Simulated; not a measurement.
# Simulated STM of Ag(110)-(1x2)-P, shortbridge site

What would an STM show on Ag(110)-(1x2)-P, shortbridge site at several biases?

Method: plane-wave DFT, PBE, built-in PAW, in the first sound run; inputs show where later runs differ.

This is a report of a sequence of runs, with most program output left out.

### 1. Set-up

The cell holds 11 atoms: 10 Ag and 1 P. Its edges and angles: a = 8.180 Å, b = 2.892 Å, c = 24.909 Å, α = 90.0°, β = 90.0°, γ = 90.0°. Vacuum lies along c.

### 2. Relaxation

The structure is relaxed first, because levels and dipoles at a surface follow the positions of the outer atoms.

File input.yaml:

```yaml
crystal:
  lattice:
    - [8.18, 0.0, 0.0]
    - [0.0, 2.8920667351, 0.0]
    - [0.0, 0.0, 24.9086106999]
  atoms:
    - { symbol: Ag, position: [0.0, 0.0, 0.3412474546] }
    - { symbol: Ag, position: [0.5, 0.0, 0.3412474546] }
    - { symbol: Ag, position: [0.25, 0.5, 0.3993010083] }
    - { symbol: Ag, position: [0.75, 0.5, 0.3993010083] }
    - { symbol: Ag, position: [0.0, 0.0, 0.4573545619] }
    - { symbol: Ag, position: [0.5, 0.0, 0.4573545619] }
    - { symbol: Ag, position: [0.25, 0.5, 0.5154081156] }
    - { symbol: Ag, position: [0.75, 0.5, 0.5154081156] }
    - { symbol: Ag, position: [0.0, 0.0, 0.5734616692] }
    - { symbol: Ag, position: [0.5, 0.0, 0.5734616692] }
    - { symbol: P, position: [0.0, 0.5, 0.6587525454] }
kpoints:
  mp_grid: { grid: [4, 10, 1] }
hamiltonian:
  xc: pbe
scf:
  occupations: { method: fermi_dirac, width: 0.1 }
  convergence: { dr2_threshold: 1.0e-08 }
efield:
  axis: 3
  dipole_correction: true
  ramp_position: 0.97
  ramp_width: 0.06
relax:
  f_tol: 0.015
  max_steps: 90
  constraints: [{ sites: [0, 1, 2, 3] }]
output:
  write_potential: true
  write_density: true
  volumetric_format: npy
```

On the command line:

```sh
dft run input.yaml --threads 4 --pin off --max-ram 12288MiB --backend cpu --events-out ev --progress --plain --runs-dir out
```

The job ended after 1.7 min (4 threads of Intel Xeon Platinum 8375C at 2.90GHz (Ice Lake), shared host; peak memory 2 GiB).

Step by step:

```csv
step,energy less that of the first step (eV),largest force component (eV/Å)
1,0.0000,0.6557
2,-0.0609,0.1683
3,-0.0669,0.0200
4,-0.0670,0.0013
```

Forces are held to the 4 operations that the run works with; a distortion that breaks them can't arise in this run.

The atoms that moved most (Å):

```csv
atom,dx,dy,dz,length
Ag9,0.000,0.000,0.151,0.151
Ag7,0.001,0.000,0.104,0.104
Ag8,-0.001,0.000,0.104,0.104
Ag5,0.000,0.000,0.086,0.086
Ag10,0.000,0.000,0.071,0.071
Ag6,0.000,0.000,0.056,0.056
P11,0.000,0.000,0.029,0.029
```

This step gave:

```yaml
energy_at_zero_smearing: -76657.3724 eV
work_function_upper_face: 5.228 eV
work_function_lower_face: 4.171 eV
dipole_along_the_normal: -0.1381 e·Å
step_between_the_vacuum_levels: 1.056 eV
```

The relaxation took 4 steps and lowered the energy by 0.067 eV; the largest force on the free atoms ends at 0.0013 eV/Å.

The work function of the upper face is 5.23 eV.

### 3. Band densities for the images

This step: plane-wave DFT, PBE, built-in PAW; Tersoff-Hamann images.

In the Tersoff-Hamann model the current follows the density of the states between the Fermi level and the bias, at the tip's place. That density is a faint tail, so the mesh is dense, empty bands are added and converged tightly, and narrow windows give the spectrum.

File input.yaml:

```yaml
crystal:
  lattice:
    - [8.18, 0.0, 0.0]
    - [0.0, 2.8920667351, 0.0]
    - [0.0, 0.0, 24.9086106999]
  atoms:
    - { symbol: Ag, position: [0.0, 0.0, 0.3412474546] }
    - { symbol: Ag, position: [0.5, 0.0, 0.3412474546] }
    - { symbol: Ag, position: [0.25, 0.5, 0.3993010083] }
    - { symbol: Ag, position: [0.75, 0.5, 0.3993010083] }
    - { symbol: Ag, position: [0.0, 0.0, 0.4607985528] }
    - { symbol: Ag, position: [0.5, 0.0, 0.4596071679] }
    - { symbol: Ag, position: [0.2500919562, 0.5, 0.5195871274] }
    - { symbol: Ag, position: [0.7499080438, 0.5, 0.5195871274] }
    - { symbol: Ag, position: [0.0, 0.0, 0.5795329991] }
    - { symbol: Ag, position: [0.5, 0.0, 0.5763200695] }
    - { symbol: P, position: [0.0, 0.5, 0.6599193889] }
kpoints:
  mp_grid: { grid: [8, 20, 1] }
hamiltonian:
  xc: pbe
scf:
  occupations: { method: fermi_dirac, width: 0.05 }
  convergence: { dr2_threshold: 1.0e-09 }
  n_extra_bands: 23
efield:
  axis: 3
  dipole_correction: true
  ramp_position: 0.97
  ramp_width: 0.06
output:
  band_densities:
    - { e_range: [-0.1, 0] }
    - { e_range: [-0.5, 0] }
    - { e_range: [-1.0, 0] }
    - { e_range: [0, 0.1] }
    - { e_range: [0, 0.5] }
    - { e_range: [0, 1.0] }
    - { e_range: [-2.0, -1.8] }
    - { e_range: [-1.8, -1.6] }
    - { e_range: [-1.6, -1.4] }
    - { e_range: [-1.4, -1.2] }
    - { e_range: [-1.2, -1.0] }
    - { e_range: [-1.0, -0.8] }
    - { e_range: [-0.8, -0.6] }
    - { e_range: [-0.6, -0.4] }
    - { e_range: [-0.4, -0.2] }
    - { e_range: [-0.2, 0.0] }
    - { e_range: [0.0, 0.2] }
    - { e_range: [0.2, 0.4] }
    - { e_range: [0.4, 0.6] }
    - { e_range: [0.6, 0.8] }
    - { e_range: [0.8, 1.0] }
    - { e_range: [1.0, 1.2] }
    - { e_range: [1.2, 1.4] }
    - { e_range: [1.4, 1.6] }
    - { e_range: [1.6, 1.8] }
    - { e_range: [1.8, 2.0] }
  band_residual_tolerance: 0.0001
  dos: { projected: true, e_range: [-5, 4] }
  write_potential: true
  write_density: true
  volumetric_format: npy
```

The job ended after 2.1 min (4 threads; peak memory 4.3 GiB).

This step gave:

```yaml
energy_at_zero_smearing: -76657.3958 eV
work_function_upper_face: 5.224 eV
work_function_lower_face: 4.189 eV
dipole_along_the_normal: -0.1353 e·Å
decay_constant_at_minus_0p1_v: 1.293 Å⁻¹
decay_constant_at_minus_0p5_v: 1.311 Å⁻¹
decay_constant_at_minus_1_v: 1.323 Å⁻¹
decay_constant_at_plus_0p1_v: 1.317 Å⁻¹
decay_constant_at_plus_0p5_v: 1.302 Å⁻¹
decay_constant_at_plus_1_v: 1.279 Å⁻¹
step_between_the_vacuum_levels: 1.035 eV
```

Tip height over the top atom over a1 and a2. Constant current at the density 3.311e-06 e/Å^3, sample bias +0.1 V.

Ten even steps from '_' (1.65 Å) to '@' (3.90 Å):
```
@@@@@@@@%%%%%%##**++==--::__________::--==++**##%%%%%%@@@@@@
@@@@@@@@%%%%%%##**++==--::__________::--==++**##%%%%%%@@@@@@
@@@@@@@@@@%%%%##**++==--::__________::--==++**##%%%%@@@@@@@@
@@@@@@@@@@%%%%##****++--::..______..::--++****##%%%%@@@@@@@@
@@@@@@@@@@%%%%##****++--::..______..::--++****##%%%%@@@@@@@@
@@@@@@@@@@%%%%####**++==::..______..::==++**####%%%%@@@@@@@@
@@@@@@@@@@%%%%####**++==::..______..::==++**####%%%%@@@@@@@@
@@@@@@@@@@%%%%####**++==::..______..::==++**####%%%%@@@@@@@@
@@@@@@@@@@%%%%####**++==::..______..::==++**####%%%%@@@@@@@@
@@@@@@@@@@%%%%####**++==::..______..::==++**####%%%%@@@@@@@@
@@@@@@@@@@%%%%####**++==::..______..::==++**####%%%%@@@@@@@@
@@@@@@@@@@%%%%####**++==::..______..::==++**####%%%%@@@@@@@@
@@@@@@@@@@%%%%####**++==::..______..::==++**####%%%%@@@@@@@@
@@@@@@@@@@%%%%####**++==::..______..::==++**####%%%%@@@@@@@@
@@@@@@@@@@%%%%##****++--::..______..::--++****##%%%%@@@@@@@@
@@@@@@@@@@%%%%##****++--::..______..::--++****##%%%%@@@@@@@@
@@@@@@@@@@%%%%##**++==--::__________::--==++**##%%%%@@@@@@@@
@@@@@@@@%%%%%%##**++==--::__________::--==++**##%%%%%%@@@@@@
@@@@@@@@%%%%%%##**++==--::__________::--==++**##%%%%%%@@@@@@
@@@@@@@@%%%%%%##**++==--..__________..--==++**##%%%%%%@@@@@@
```
Columns: a1 from 0 to 0.967; rows upwards: a2 from 0 to 0.95.

Tip height over the top atom over a1 and a2. Constant current at the density 9.352e-06 e/Å^3, sample bias +0.5 V.

Ten even steps from '_' (1.82 Å) to '@' (3.87 Å):
```
@@@@@@@@%%%%%%##****==--::__________::--==****##%%%%%%@@@@@@
@@@@@@@@@@%%%%##****++--::..______..::--++****##%%%%@@@@@@@@
@@@@@@@@@@%%%%####**++--::..______..::--++**####%%%%@@@@@@@@
@@@@@@@@@@%%%%####**++==::..______..::==++**####%%%%@@@@@@@@
@@@@@@@@@@%%%%####**++==::..______..::==++**####%%%%@@@@@@@@
@@@@@@@@@@%%%%%%##**++==--..______..--==++**##%%%%%%@@@@@@@@
@@@@@@@@@@@@%%%%##**++==--..______..--==++**##%%%%@@@@@@@@@@
@@@@@@@@@@@@%%%%##**++==--..______..--==++**##%%%%@@@@@@@@@@
@@@@@@@@@@@@%%%%##**++==--..______..--==++**##%%%%@@@@@@@@@@
@@@@@@@@@@@@%%%%##**++==--::..__..::--==++**##%%%%@@@@@@@@@@
@@@@@@@@@@@@%%%%##**++==--..______..--==++**##%%%%@@@@@@@@@@
@@@@@@@@@@@@%%%%##**++==--..______..--==++**##%%%%@@@@@@@@@@
@@@@@@@@@@@@%%%%##**++==--..______..--==++**##%%%%@@@@@@@@@@
@@@@@@@@@@%%%%%%##**++==--..______..--==++**##%%%%%%@@@@@@@@
@@@@@@@@@@%%%%####**++==::..______..::==++**####%%%%@@@@@@@@
@@@@@@@@@@%%%%####**++==::..______..::==++**####%%%%@@@@@@@@
@@@@@@@@@@%%%%####**++--::..______..::--++**####%%%%@@@@@@@@
@@@@@@@@@@%%%%##****++--::..______..::--++****##%%%%@@@@@@@@
@@@@@@@@%%%%%%##****==--::__________::--==****##%%%%%%@@@@@@
@@@@@@@@%%%%%%##****==--::__________::--==****##%%%%%%@@@@@@
```
Columns: a1 from 0 to 0.967; rows upwards: a2 from 0 to 0.95.

Tip height over the top atom over a1 and a2. Constant current at the density 1.721e-05 e/Å^3, sample bias +1 V.

Ten even steps from '_' (2.26 Å) to '@' (3.87 Å):
```
@@@@@@@@%%%%##**++==--::..__________..::--==++**##%%%%@@@@@@
@@@@@@@@%%%%##****++--::..__________..::--++****##%%%%@@@@@@
@@@@@@@@%%%%####**++--::..__________..::--++**####%%%%@@@@@@
@@@@@@@@%%%%####**++==::..__________..::==++**####%%%%@@@@@@
@@@@@@@@@@%%####**++==--..__________..--==++**####%%@@@@@@@@
@@@@@@@@@@%%%%##**++==--..__________..--==++**##%%%%@@@@@@@@
@@@@@@@@@@%%%%##**++==--::..______..::--==++**##%%%%@@@@@@@@
@@@@@@@@@@%%%%##**++==--::..______..::--==++**##%%%%@@@@@@@@
@@@@@@@@@@%%%%##**++==--::..______..::--==++**##%%%%@@@@@@@@
@@@@@@@@@@%%%%##**++==--::..______..::--==++**##%%%%@@@@@@@@
@@@@@@@@@@%%%%##**++==--::..______..::--==++**##%%%%@@@@@@@@
@@@@@@@@@@%%%%##**++==--::..______..::--==++**##%%%%@@@@@@@@
@@@@@@@@@@%%%%##**++==--::..______..::--==++**##%%%%@@@@@@@@
@@@@@@@@@@%%%%##**++==--..__________..--==++**##%%%%@@@@@@@@
@@@@@@@@@@%%####**++==--..__________..--==++**####%%@@@@@@@@
@@@@@@@@%%%%####**++==::..__________..::==++**####%%%%@@@@@@
@@@@@@@@%%%%####**++--::..__________..::--++**####%%%%@@@@@@
@@@@@@@@%%%%##****++--::..__________..::--++****##%%%%@@@@@@
@@@@@@@@%%%%##**++==--::..__________..::--==++**##%%%%@@@@@@
@@@@@@@@%%%%##**++==--::..__________..::--==++**##%%%%@@@@@@
```
Columns: a1 from 0 to 0.967; rows upwards: a2 from 0 to 0.95.

Tip height over the top atom over a1 and a2. Constant current at the density 2.642e-06 e/Å^3, sample bias -0.1 V.

Values in Å, 12 rows by 16 columns, each cell a mean:
```
3.83 3.78 3.67 3.48 3.21 2.83 2.31 1.83 1.73 2.02 2.57 3.02 3.35 3.58 3.73 3.81
3.84 3.79 3.68 3.50 3.23 2.85 2.33 1.84 1.73 2.04 2.59 3.04 3.36 3.59 3.74 3.82
3.85 3.80 3.69 3.51 3.25 2.87 2.36 1.86 1.74 2.07 2.62 3.06 3.38 3.61 3.75 3.83
3.87 3.82 3.71 3.53 3.27 2.90 2.40 1.88 1.76 2.10 2.65 3.09 3.40 3.63 3.77 3.85
3.88 3.83 3.72 3.55 3.29 2.92 2.42 1.90 1.76 2.12 2.67 3.10 3.42 3.64 3.78 3.86
3.88 3.84 3.73 3.55 3.29 2.93 2.43 1.90 1.77 2.13 2.68 3.11 3.42 3.64 3.79 3.87
3.88 3.83 3.73 3.55 3.29 2.92 2.42 1.90 1.77 2.12 2.67 3.11 3.42 3.64 3.79 3.86
3.87 3.83 3.72 3.54 3.28 2.91 2.40 1.89 1.76 2.11 2.65 3.09 3.41 3.63 3.78 3.85
3.86 3.81 3.70 3.52 3.26 2.89 2.38 1.87 1.75 2.08 2.63 3.07 3.39 3.62 3.76 3.84
3.84 3.80 3.68 3.50 3.24 2.86 2.34 1.85 1.74 2.05 2.60 3.05 3.37 3.60 3.74 3.83
3.83 3.78 3.67 3.49 3.22 2.84 2.32 1.83 1.73 2.03 2.57 3.03 3.36 3.58 3.73 3.81
3.82 3.78 3.66 3.48 3.21 2.83 2.30 1.82 1.72 2.02 2.56 3.02 3.35 3.58 3.72 3.81
```
Columns: a1 from 0 to 0.967; rows upwards: a2 from 0 to 0.95.

Density over a1 and a2. Constant height 3.5 Å over the top atom, sample bias -0.1 V.

Ten even steps from '_' (0.10 × 1e-6 e/Å³) to '@' (7.72 × 1e-6 e/Å³):
```
%%####**++==--::....______________________....::--==++**####
%%%%##**++==--::....______________________....::--==++**##%%
%%%%##**++==--::....______________________....::--==++**##%%
%%%%##**++==--::....______________________....::--==++**##%%
@@%%%%##++==--::....______________________....::--==++##%%%%
@@@@%%##**==--::....______________________....::--==**##%%@@
@@@@%%##**++--::....______________________....::--++**##%%@@
@@@@%%##**++--::....______________________....::--++**##%%@@
@@@@%%##**++--::....______________________....::--++**##%%@@
@@@@@@##**++--::....______________________....::--++**##@@@@
@@@@%%##**++--::....______________________....::--++**##%%@@
@@@@%%##**++--::....______________________....::--++**##%%@@
@@@@%%##**++--::....______________________....::--++**##%%@@
@@@@%%##**==--::....______________________....::--==**##%%@@
@@%%%%##++==--::....______________________....::--==++##%%%%
%%%%##**++==--::....______________________....::--==++**##%%
%%%%##**++==--::....______________________....::--==++**##%%
%%%%##**++==--::....______________________....::--==++**##%%
%%####**++==--::....______________________....::--==++**####
%%####**++==--::....______________________....::--==++**####
```
Columns: a1 from 0 to 0.967; rows upwards: a2 from 0 to 0.95.

Table of local density of states 4 A over the top atom by energy, zero at the Fermi level; values in e/(Å³ eV):

```csv
energy (eV),mean over the cell,over P (atom 11),over Ag (atom 9)
-1.90,4.3e-6,1.3e-5,1.2e-5
-1.70,2.6e-6,7.8e-6,6.6e-6
-1.50,2.8e-6,7.2e-6,6.1e-6
-1.30,3.4e-6,1.0e-5,7.2e-6
-1.10,1.1e-6,1.9e-6,1.1e-6
-0.90,2.1e-6,5.3e-6,3.9e-6
-0.70,5.4e-6,1.4e-5,1.2e-5
-0.50,4.3e-6,1.1e-5,7.8e-6
-0.30,5.5e-6,1.4e-5,1.3e-5
-0.10,5.5e-6,1.5e-5,1.2e-5
-0.05,7.2e-6,1.9e-5,1.7e-5
0.05,8.9e-6,2.5e-5,2.0e-5
0.10,6.1e-6,1.7e-5,1.4e-5
0.30,4.2e-6,9.8e-6,8.9e-6
0.50,4.1e-6,9.4e-6,7.5e-6
0.70,5.0e-6,1.4e-5,1.1e-5
0.90,4.4e-6,1.1e-5,9.0e-6
1.10,7.5e-6,1.4e-5,1.5e-5
1.30,6.3e-6,1.2e-5,1.2e-5
1.50,5.7e-6,1.2e-5,9.0e-6
1.70,6.3e-6,1.5e-5,1.2e-5
1.90,3.4e-6,6.5e-6,4.9e-6
```

States from 0 to 1 eV. Planar mean of the window's density against height over the top atom:

```csv
height over the top atom (Å),planar mean of the window's density (e/Å³)
1.50,0.00289
1.75,0.00153
2.00,8.1e-4
2.25,4.2e-4
2.50,2.2e-4
2.75,1.2e-4
3.00,6.2e-5
3.25,3.3e-5
3.50,1.7e-5
3.75,9.1e-6
4.00,4.8e-6
4.25,2.5e-6
4.50,1.3e-6
4.75,7.0e-7
5.00,3.7e-7
5.25,2.0e-7
5.50,1.1e-7
5.75,5.7e-8
6.00,3.1e-8
6.25,1.7e-8
6.50,9.0e-9
6.75,5.0e-9
```

Projected DOS per atom over height of the atomic layer and energy from the Fermi level. Layers: Ag2 Ag2 Ag2 Ag2 Ag2 P from below.

Ten even steps from '0' (0.04 states/eV) to '9' (5.16 states/eV), each cell a mean:
```
000000
000000
000000
000000
000000
000000
000000
000000
000002
000002
000002
000002
000002
000002
000001
000001
222210
976750
855760
845460
766570
584780
```
Columns: height of the atomic layer (Å) from 8.5 to 16.4 (not evenly spaced); rows upwards: energy from the Fermi level (eV) from -4.97 to 3.92.

(Part 1 of 2 ends here.)

[Logs are printed without paths, hosts, clocks, repeated set-up lines and the standing remarks that a program may print on its own settings, such as how far it seeks lower states.]

[Hosts, paths, dates, database ids (printed as entryN), source tags and the programs' standing remarks are cut or masked in the printed files.]
